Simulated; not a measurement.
# NaF (001) on NbC(001): work function and capacitance, part 2 of 5

Wanted: Δφ, ε and EOT of NaF (001) on NbC(001).

Plane-wave DFT, LDA, built-in PAW.

So far, work function, upper face (eV): step 2 (the bare metal) 4.08.

## 3. Film on the metal, relaxed, 10 atoms, units 1

System of this step: 1 unit of NaF (001) on NbC(001). The cell holds 10 atoms: 4 Nb, 4 C, 1 Na and 1 F. Cell: a = 3.274 Å, b = 3.274 Å, c = 27.984 Å, α = 90.0°, β = 90.0°, γ = 90.0°. Regions: metal, 8 atoms (4 Nb and 4 C); film, 2 atoms (1 Na and 1 F). Vacuum lies along c.

The structure is relaxed first, because levels and dipoles at a surface follow the positions of the outer atoms.

input.yaml

```yaml
crystal:
  lattice:
    - [3.2739044, 0.0, 0.0]
    - [0.0, 3.2739044, 0.0]
    - [0.0, 0.0, 27.9839853842]
  atoms:
    - { symbol: Nb, position: [0.5, 0.5, 0.3216125179] }
    - { symbol: C, position: [0.0, 0.0, 0.3216125179] }
    - { symbol: Nb, position: [0.0, 0.0, 0.3992638995] }
    - { symbol: C, position: [0.5, 0.5, 0.3992638995] }
    - { symbol: Nb, position: [0.5, 0.5, 0.4769152811] }
    - { symbol: C, position: [0.0, 0.0, 0.4769152811] }
    - { symbol: Nb, position: [0.0, 0.0, 0.5545666627] }
    - { symbol: C, position: [0.5, 0.5, 0.5545666627] }
    - { symbol: Na, position: [0.0, 0.0, 0.6783874821] }
    - { symbol: F, position: [0.5, 0.5, 0.6783874821] }
kpoints:
  mp_grid: { grid: [10, 10, 1] }
hamiltonian:
  xc: lda
scf:
  occupations: { method: fermi_dirac, width: 0.1 }
  convergence: { dr2_threshold: 1.0e-09 }
efield:
  axis: 3
  dipole_correction: true
  ramp_position: 0.97
  ramp_width: 0.06
relax:
  f_tol: 0.01
  max_steps: 90
  constraints: [{ sites: [0, 1, 2, 3] }]
output:
  write_potential: true
  write_density: true
  volumetric_format: npy
```

On the command line:

```bash
dft run input.yaml --threads 4 --pin off --max-ram 12288MiB --backend cpu --events-out ev --progress --plain --runs-dir out
```

Numbers of over 12 decimals in the logs are rounded to 6 here.

Output:

```text
[...]
Crystal: 10 atoms, lattice volume = 299.945 Å³
Basis set: ecut = 420 eV, 5917 PW (Γ)
Bands: 52, of which v1, the nominal top of the filled ones, is band 42 counted from 1 (41 counted from 0)
Symmetry: 8 space group operations
[...]
k-points: 21 of 100
[...]
SCF iter   1: F=—  HF=-21006.007134 eV  |F-HF|=—  |Δ(HF+E_count)|=         —  Δρ=7.17e-3  dr2=2.78e-1  ethr=1.77e-3  p=0.008 e·Å  D=4.57e-3 V/Å  ΔV_dip=-0.13 eV  dr2_dipole=3.57e-2  V_vac-E_F(+/−)=3.70/3.83 eV  ⟨swp⟩=8.6  Hψ=4981  notcnv=0
[...]
SCF iter  11: F=-21005.973644 eV  HF=-21005.973644 eV  |F-HF|=3.64e-12  |Δ(HF+E_count)|=  2.47e-10  Δρ=1.56e-7  dr2=1.05e-10  ethr=1.19e-12  p=0.002 e·Å  D=1.31e-3 V/Å  ΔV_dip=-0.04 eV  dr2_dipole=2.19e-12  V_vac-E_F(+/−)=3.76/3.80 eV  ⟨swp⟩=8.3  Hψ=6483  notcnv=0
SCF 1 converged in 11 iterations: F = -21005.973644 eV  dr2 = 1.05e-10
[...]
relax step   1: F+E_penalty+E_count = -21005.97364353 eV  Δ(F+E_penalty+E_count) = +0.000e0 eV  max|allowed force component| = 2.765e0 eV/Å  Δτ_max = 0.0000 Å  (11 SCF iters, accepted)
[...]
SCF iter  10: F=-21006.110766 eV  HF=-21006.110766 eV  |F-HF|=2.69e-10  |Δ(HF+E_count)|=   1.62e-9  Δρ=2.86e-7  dr2=3.21e-10  ethr=1.19e-12  p=-0.021 e·Å  D=-1.25e-2 V/Å  ΔV_dip=0.35 eV  dr2_dipole=1.17e-12  V_vac-E_F(+/−)=4.10/3.75 eV  ⟨swp⟩=8.9  Hψ=6968  notcnv=0
SCF 2 converged in 10 iterations: F = -21006.110766 eV  dr2 = 3.21e-10
relax step   2: F+E_penalty+E_count = -21006.11076554 eV  Δ(F+E_penalty+E_count) = -1.371e-1 eV  max|allowed force component| = 1.819e0 eV/Å  Δτ_max = 0.1957 Å  (10 SCF iters, accepted)
[...]
SCF iter  10: F=-21006.232301 eV  HF=-21006.232301 eV  |F-HF|=3.75e-10  |Δ(HF+E_count)|=   2.94e-9  Δρ=2.72e-7  dr2=4.09e-10  ethr=1.19e-12  p=-0.011 e·Å  D=-6.84e-3 V/Å  ΔV_dip=0.19 eV  dr2_dipole=6.02e-11  V_vac-E_F(+/−)=3.94/3.75 eV  ⟨swp⟩=9.0  Hψ=6896  notcnv=0
SCF 3 converged in 10 iterations: F = -21006.232301 eV  dr2 = 4.09e-10
relax step   3: F+E_penalty+E_count = -21006.23230140 eV  Δ(F+E_penalty+E_count) = -1.215e-1 eV  max|allowed force component| = 4.295e-1 eV/Å  Δτ_max = 0.1920 Å  (10 SCF iters, accepted)
[...]
relax step   4: F+E_penalty+E_count = -21006.24459628 eV  Δ(F+E_penalty+E_count) = -1.229e-2 eV  max|allowed force component| = 1.804e-1 eV/Å  Δτ_max = 0.1949 Å  (9 SCF iters, accepted)
[...]
relax step   5: F+E_penalty+E_count = -21006.24778413 eV  Δ(F+E_penalty+E_count) = -3.188e-3 eV  max|allowed force component| = 8.536e-3 eV/Å  Δτ_max = 0.1515 Å  (9 SCF iters, accepted)
[...]
relax step   6: F+E_penalty+E_count = -21006.24813051 eV  Δ(F+E_penalty+E_count) = -3.464e-4 eV  max|allowed force component| = 2.154e-2 eV/Å  Δτ_max = 0.0709 Å  (9 SCF iters, accepted)
[...]
relax step   7: F+E_penalty+E_count = -21006.24817333 eV  Δ(F+E_penalty+E_count) = -4.282e-5 eV  max|allowed force component| = 7.513e-3 eV/Å  Δτ_max = 0.0209 Å  (7 SCF iters, accepted)
[...]
relax step   8: F+E_penalty+E_count = -21006.24819770 eV  Δ(F+E_penalty+E_count) = -2.437e-5 eV  max|allowed force component| = 1.703e-3 eV/Å  Δτ_max = 0.0205 Å  (7 SCF iters, accepted)
SCF iter   1: F=—  HF=-21006.248461 eV  |F-HF|=—  |Δ(HF+E_count)|=         —  Δρ=5.53e-4  dr2=1.96e-3  ethr=2.42e-5  p=-0.021 e·Å  D=-1.26e-2 V/Å  ΔV_dip=0.35 eV  dr2_dipole=1.58e-5  V_vac-E_F(+/−)=4.09/3.74 eV  ⟨swp⟩=3.4  Hψ=2372  notcnv=0
[...]
SCF iter   7: F=-21006.248225 eV  HF=-21006.248225 eV  |F-HF|=2.04e-10  |Δ(HF+E_count)|=  5.31e-10  Δρ=5.23e-7  dr2=8.18e-10  ethr=1.19e-12  p=-0.021 e·Å  D=-1.28e-2 V/Å  ΔV_dip=0.36 eV  dr2_dipole=4.37e-11  V_vac-E_F(+/−)=4.10/3.74 eV  ⟨swp⟩=9.2  Hψ=7348  notcnv=0
SCF 9 converged in 7 iterations: F = -21006.248225 eV  dr2 = 8.18e-10
relax step   9: F+E_penalty+E_count = -21006.24822497 eV  Δ(F+E_penalty+E_count) = -2.728e-5 eV  max|allowed force component| = 4.884e-3 eV/Å  Δτ_max = 0.0244 Å  (7 SCF iters, accepted)
NSCF: frozen V_eff on 21 k-points
[...]
SCF converged after 7 iterations
Free energy (F): -21006.248225 eV
[...]
Internal energy: -21006.127531 eV  (E = F + TS)
E sigma→0 (E₀):  -21006.187878 eV
Entropy (-TS):   -0.120694 eV (-12.069 meV/atom)
Fermi energy:    3.431793 eV
Dipole field:    D = -0.012772 V/Å  (p = -0.021171 e·Å, saw-weighted, corrected)
Work function:   Φ+ = 4.0951 eV   Φ− = 3.7377 eV
[...]
--- Forces (eV/Å), atoms counted from 1 ---
  atom   1  Nb    -0.00000000     0.00000000     2.75269042
  atom   2  C     -0.00000000     0.00000000    -1.11417050
  atom   3  Nb     0.00000000     0.00000000     0.29773668
  atom   4  C      0.00000000     0.00000000    -1.93625519
  atom   5  Nb    -0.00000000     0.00000000    -0.00279755
  atom   6  C     -0.00000000     0.00000000     0.00488446
  atom   7  Nb    -0.00000000     0.00000000    -0.00307452
  atom   8  C      0.00000000     0.00000000     0.00105953
  atom   9  Na     0.00000000     0.00000000     0.00021981
  atom  10  F     -0.00000000     0.00000000     0.00053657
  max |Σ_I F_I| component: 8.30e-4 eV/Å
--- Band table (eV; the first three rows and the last of 21) ---
  k-point 0: bands = [... 38 lower, 1.5171, 1.7333, 1.7333, 2.3455, 2.9758, 2.9758, 3.4649, 3.4787, ... 6 higher]
  k-point 1: bands = [... 38 lower, 1.4556, 1.7926, 2.0099, 2.1030, 2.2238, 3.0459, 3.1167, 3.5501, ... 6 higher]
  k-point 2: bands = [... 38 lower, 0.7345, 0.9420, 2.4127, 2.6719, 2.8652, 3.0344, 3.4948, 3.7432, ... 6 higher]
  k-point 20: bands = [... 38 lower, 1.7485, 1.7485, 2.0168, 2.3167, 3.8481, 3.8481, 5.3244, 5.6638, ... 6 higher]
--- Relaxed structure (9 steps of the walk, 9 accepted, 0 SCFs on fresh bases) ---
  F+E_penalty+E_count = -21006.24822497 eV   max|allowed force component| = 4.884e-3 eV/Å
  atoms:
    - { symbol: Nb, position: [0.5, 0.5, 0.3216125179] }
    - { symbol: C, position: [0.0, 0.0, 0.3216125179] }
    - { symbol: Nb, position: [0.0, 0.0, 0.3992638995] }
    - { symbol: C, position: [0.5, 0.5, 0.3992638995] }
    - { symbol: Nb, position: [0.5, 0.5, 0.475571] }
    - { symbol: C, position: [0, 0.0, 0.478443] }
    - { symbol: Nb, position: [0, 0.0, 0.550271] }
    - { symbol: C, position: [0.5, 0.5, 0.555077] }
    - { symbol: Na, position: [0, 0.0, 0.704181] }
    - { symbol: F, position: [0.5, 0.5, 0.704092] }
```

Elapsed: 75 s, on 4 threads of Arm Neoverse V1, shared host; peak memory 0.74 GiB.

Relaxation path:

| step | energy less that of the first step (eV) | largest force component (eV/Å) |
| --- | --- | --- |
| 1 | 0.0000 | 2.7646 |
| 2 | -0.1371 | 1.8187 |
| 3 | -0.2587 | 0.4295 |
| 4 | -0.2710 | 0.1804 |
| 5 | -0.2741 | 0.0085 |
| 6 | -0.2745 | 0.0215 |
| 7 | -0.2745 | 0.0075 |
| 8 | -0.2746 | 0.0017 |
| 9 | -0.2746 | 0.0049 |

The run keeps the 8 symmetry operations that it works with, so distortions that break them were not tested.

The atoms that moved most (Å):

| atom | dx | dy | dz | length |
| --- | --- | --- | --- | --- |
| Na9 | 0.000 | 0.000 | 0.722 | 0.722 |
| F10 | 0.000 | 0.000 | 0.719 | 0.719 |
| Nb7 | 0.000 | 0.000 | -0.120 | 0.120 |
| C6 | 0.000 | 0.000 | 0.043 | 0.043 |
| Nb5 | 0.000 | 0.000 | -0.038 | 0.038 |
| C8 | 0.000 | 0.000 | 0.014 | 0.014 |

Numbers from this step:

```
energy at zero smearing        : -21006.1879 eV
work function, upper face      : 4.095 eV
work function, lower face      : 3.738 eV
dipole along the normal        : -0.02117 e·Å
step between the vacuum levels : 0.3575 eV
```

Running mean over 2.173 and then 2.315 Å of the planar mean; the ramp of the sawtooth is left out. Table of electron's electrostatic potential energy less the Fermi level by z:

| z (Å) | electron's electrostatic potential energy less the Fermi level (eV) |
| --- | --- |
| 4 | 3.74 |
| 5 | 3.72 |
| 6 | 3.49 |
| 7 | 1.16 |
| 8 | -4.78 |
| 9 | -10.2 |
| 10 | -11.8 |
| 11 | -12.0 |
| 12 | -12.1 |
| 13 | -12.2 |
| 14 | -12.3 |
| 15 | -11.6 |
| 16 | -7.32 |
| 17 | -0.956 |
| 18 | 1.90 |
| 19 | -0.0100 |
| 20 | -0.841 |
| 21 | 1.52 |
| 22 | 3.71 |
| 23 | 4.08 |
| 24 | 4.09 |

The relaxation took 9 steps and lowered the energy by 0.27 eV; the largest force on the free atoms ends at 0.0049 eV/Å.

The work function is now 4.10 eV, +0.02 eV from the bare metal.

## 4. Single point, 10 atoms, units 1, field 0.1 V/Å

A sawtooth potential applies the field, turning back in the middle of the vacuum. With the dipole correction the typed value is the field outside the slab. The induced dipole is small, so the SCF threshold is tight.

input.yaml

```yaml
crystal:
  lattice:
    - [3.2739044, 0.0, 0.0]
    - [0.0, 3.2739044, 0.0]
    - [0.0, 0.0, 27.9839853842]
  atoms:
    - { symbol: Nb, position: [0.5, 0.5, 0.3216125179] }
    - { symbol: C, position: [0.0, 0.0, 0.3216125179] }
    - { symbol: Nb, position: [0.0, 0.0, 0.3992638995] }
    - { symbol: C, position: [0.5, 0.5, 0.3992638995] }
    - { symbol: Nb, position: [0.5, 0.5, 0.4755706908] }
    - { symbol: C, position: [0.0, 0.0, 0.4784434083] }
    - { symbol: Nb, position: [0.0, 0.0, 0.5502708181] }
    - { symbol: C, position: [0.5, 0.5, 0.5550772047] }
    - { symbol: Na, position: [0.0, 0.0, 0.7041808896] }
    - { symbol: F, position: [0.5, 0.5, 0.7040923565] }
kpoints:
  mp_grid: { grid: [10, 10, 1] }
hamiltonian:
  xc: lda
scf:
  occupations: { method: fermi_dirac, width: 0.1 }
  convergence: { dr2_threshold: 1.0e-10 }
efield:
  axis: 3
  dipole_correction: true
  ramp_position: 0.97
  ramp_width: 0.06
  amplitude: 0.1
output:
  write_potential: true
  write_density: true
  volumetric_format: npy
```

Output:

```text
[...]
Crystal: 10 atoms, lattice volume = 299.945 Å³
Basis set: ecut = 420 eV, 5917 PW (Γ)
Bands: 52, of which v1, the nominal top of the filled ones, is band 42 counted from 1 (41 counted from 0)
Symmetry: 8 space group operations
[...]
k-points: 21 of 100
[...]
SCF iter   1: F=—  HF=-21023.811732 eV  |F-HF|=—  |Δ(HF+E_count)|=         —  Δρ=1.21e-1  dr2=7.46e1  ethr=3.10e-3  p=0.083 e·Å  D=4.99e-2 V/Å  ΔV_dip=-1.40 eV  dr2_dipole=6.02e-1  V_vac-E_F(+/−)=7.18/6.00 eV  ⟨swp⟩=9.3  Hψ=5364  notcnv=0
[...]
SCF iter  21: F=-21006.249470 eV  HF=-21006.249470 eV  |F-HF|=3.64e-12  |Δ(HF+E_count)|=  8.73e-11  Δρ=6.40e-8  dr2=2.82e-11  ethr=1.00e-12  p=0.046 e·Å  D=2.78e-2 V/Å  ΔV_dip=-0.78 eV  dr2_dipole=2.36e-12  V_vac-E_F(+/−)=4.89/3.10 eV  ⟨swp⟩=10.9  Hψ=3474  notcnv=0
SCF 1 converged in 21 iterations: F = -21006.249470 eV  dr2 = 2.82e-11
[...]
SCF converged after 21 iterations
Free energy (F): -21006.249470 eV
[...]
Internal energy: -21006.128560 eV  (E = F + TS)
E sigma→0 (E₀):  -21006.189015 eV
Entropy (-TS):   -0.120910 eV (-12.091 meV/atom)
Fermi energy:    3.356558 eV
Dipole field:    D = 0.027799 V/Å  (p = 0.046080 e·Å, saw-weighted, corrected)
Work function:   not extracted (applied field tilts the vacuum); planar V_es + V_field profile in the machine report
[...]
--- Band table (eV; the first three rows and the last of 21) ---
  k-point 0: bands = [... 38 lower, 1.4421, 1.6580, 1.6580, 2.2706, 2.9017, 2.9017, 3.3826, 3.4036, ... 6 higher]
  k-point 1: bands = [... 38 lower, 1.3801, 1.7182, 1.9353, 2.0277, 2.1486, 2.9696, 3.0417, 3.4784, ... 6 higher]
  k-point 2: bands = [... 38 lower, 0.6782, 0.8676, 2.3380, 2.5969, 2.7899, 2.9595, 3.4199, 3.6685, ... 6 higher]
  k-point 20: bands = [... 38 lower, 1.6711, 1.6711, 1.9385, 2.2460, 3.7729, 3.7729, 5.2477, 5.5899, ... 6 higher]
```

Wall time 23 s (4 threads); peak memory 0.79 GiB.

The column dr2 measures how far the density is from self-consistency, as an energy; F and HF (Harris–Foulkes) agree once it is small.

Numbers from this step:

| Item | Value |
| --- | --- |
| energy at zero smearing | -21006.1890 eV |
| dipole along the normal | 0.04608 e·Å |

The dipole is 0.0461 e·Å.

## 5. Single point, 10 atoms, units 1, field -0.1 V/Å

Edit input.yaml of step 4 so:

```diff
@@ -28,3 +28,3 @@
   ramp_width: 0.06
-  amplitude: 0.1
+  amplitude: -0.1
 output:
```

Output:

```text
[...]
Crystal: 10 atoms, lattice volume = 299.945 Å³
Basis set: ecut = 420 eV, 5917 PW (Γ)
Bands: 52, of which v1, the nominal top of the filled ones, is band 42 counted from 1 (41 counted from 0)
Symmetry: 8 space group operations
[...]
k-points: 21 of 100
[...]
SCF iter   1: F=—  HF=-21023.817272 eV  |F-HF|=—  |Δ(HF+E_count)|=         —  Δρ=1.21e-1  dr2=7.46e1  ethr=3.10e-3  p=-0.083 e·Å  D=-4.99e-2 V/Å  ΔV_dip=1.40 eV  dr2_dipole=4.92e-1  V_vac-E_F(+/−)=6.06/7.25 eV  ⟨swp⟩=9.7  Hψ=5415  notcnv=0
[...]
SCF iter  20: F=-21006.253698 eV  HF=-21006.253698 eV  |F-HF|=3.64e-11  |Δ(HF+E_count)|=  4.00e-11  Δρ=3.92e-8  dr2=1.48e-11  ethr=1.00e-12  p=-0.088 e·Å  D=-5.33e-2 V/Å  ΔV_dip=1.49 eV  dr2_dipole=6.23e-13  V_vac-E_F(+/−)=3.24/4.33 eV  ⟨swp⟩=11.5  Hψ=3413  notcnv=0
SCF 1 converged in 20 iterations: F = -21006.253698 eV  dr2 = 1.48e-11
[...]
SCF converged after 20 iterations
Free energy (F): -21006.253698 eV
[...]
Internal energy: -21006.133219 eV  (E = F + TS)
E sigma→0 (E₀):  -21006.193458 eV
Entropy (-TS):   -0.120478 eV (-12.048 meV/atom)
Fermi energy:    3.504996 eV
Dipole field:    D = -0.053257 V/Å  (p = -0.088279 e·Å, saw-weighted, corrected)
Work function:   not extracted (applied field tilts the vacuum); planar V_es + V_field profile in the machine report
[...]
--- Band table (eV; the first three rows and the last of 21) ---
  k-point 0: bands = [... 38 lower, 1.5901, 1.8067, 1.8067, 2.4186, 3.0481, 3.0481, 3.5447, 3.5519, ... 6 higher]
  k-point 1: bands = [... 38 lower, 1.5291, 1.8652, 2.0827, 2.1763, 2.2971, 3.1202, 3.1897, 3.6198, ... 6 higher]
  k-point 2: bands = [... 38 lower, 0.8021, 1.0145, 2.4855, 2.7450, 2.9385, 3.1074, 3.5676, 3.8158, ... 6 higher]
  k-point 20: bands = [... 38 lower, 1.8243, 1.8243, 2.0933, 2.3855, 3.9215, 3.9215, 5.3994, 5.7358, ... 6 higher]
```

The job ended after 23 s (4 threads; peak memory 0.79 GiB).

This step gave:

```
energy at zero smearing : -21006.1935 eV
dipole along the normal : -0.08828 e·Å
```

The dipole is -0.0883 e·Å.

(Part 2 of 5 ends here.)

[Logs are printed without paths, hosts, clocks, repeated set-up lines and the standing remarks that a program may print on its own settings, such as how far it seeks lower states.]

[Hosts, paths, dates, database ids (printed as entryN), source tags and the programs' standing remarks are cut or masked in the printed files.]

[Maps of the electrostatic potential energy from the program leave out the sawtooth potential of an applied field or a dipole correction, so their vacuum need not be flat; planar profiles and work functions include it.]
